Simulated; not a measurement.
# Calculated records

**Au-Ir-Ir-Au stack of (111) layers: electron–phonon coupling and resistivity**

The cell holds 4 atoms: 2 Au and 2 Ir. Its edges and angles: a = 2.780 Å, b = 2.780 Å, c = 37.102 Å, α = 90.0°, β = 90.0°, γ = 120.0°. Vacuum lies along c.

| Property | Result |
| --- | --- |
| method | DFT PBE, scalar-relativistic, plane waves, PAW; PAW set soft_1 |
| program | unnamed code |
| settings of one run | cutoff 420 eV, 12×12×1 k-mesh, Methfessel-Paxton occupations, smearing width 0.2 eV, 18×18×1 scattering mesh, 3×3×1 q-mesh, PAW set soft 1 |
| cost | 9 runs, 55 min in all on 4 threads of Arm Neoverse V1, shared host (the runs of this entry) |
| notes | In doubt: the program doubts the meshes or the phonons of the coupling sums (in some of the runs), which bears on λ, Tc and transport values. Values taken over the cell’s volume include its vacuum. The program’s warnings: symmetry narrowed by fft grid. The resistivity is not converged: the component that moves most changes by 15 % between the two finest meshes at 300 K. No spin–orbit coupling, which matters for Au and Ir. The structure is a hand-built model. In the run quoted no mode is imaginary at the wavevectors of the 3×3×1 mesh; wavevectors off that mesh are interpolated. Only scattering by harmonic phonons counts; impurities, grain boundaries and thermal expansion are left out. The structure was built by hand as an ordered model, and its stability against other phases was not tested. |
| run | PBE, q 3×3×1, k 12×12×1, scattering 18×18×1 |
| coupling constant λ | 0.405 |
| log mean phonon energy ħω_log | 12.9 meV |
| states at the Fermi level | 2 states/eV/spin/cell |
| sheet resistance at 300 K | 103 Ω per square |
| change between its two finest scattering meshes | λ 124 %, resistivity at 300 K 15 % |
| time of that run | 20 min |

On the last rung that gave a resistivity at the base settings (q 3×3×1, k 12×12×1, scattering 18×18×1), Au-Ir-Ir-Au stack of (111) layers has λ = 0.41 and a phonon-limited sheet resistance of 103 Ω per square at 300 K.

[Hosts, paths, dates, database ids (printed as entryN), source tags and the programs' standing remarks are cut or masked in the printed files.]
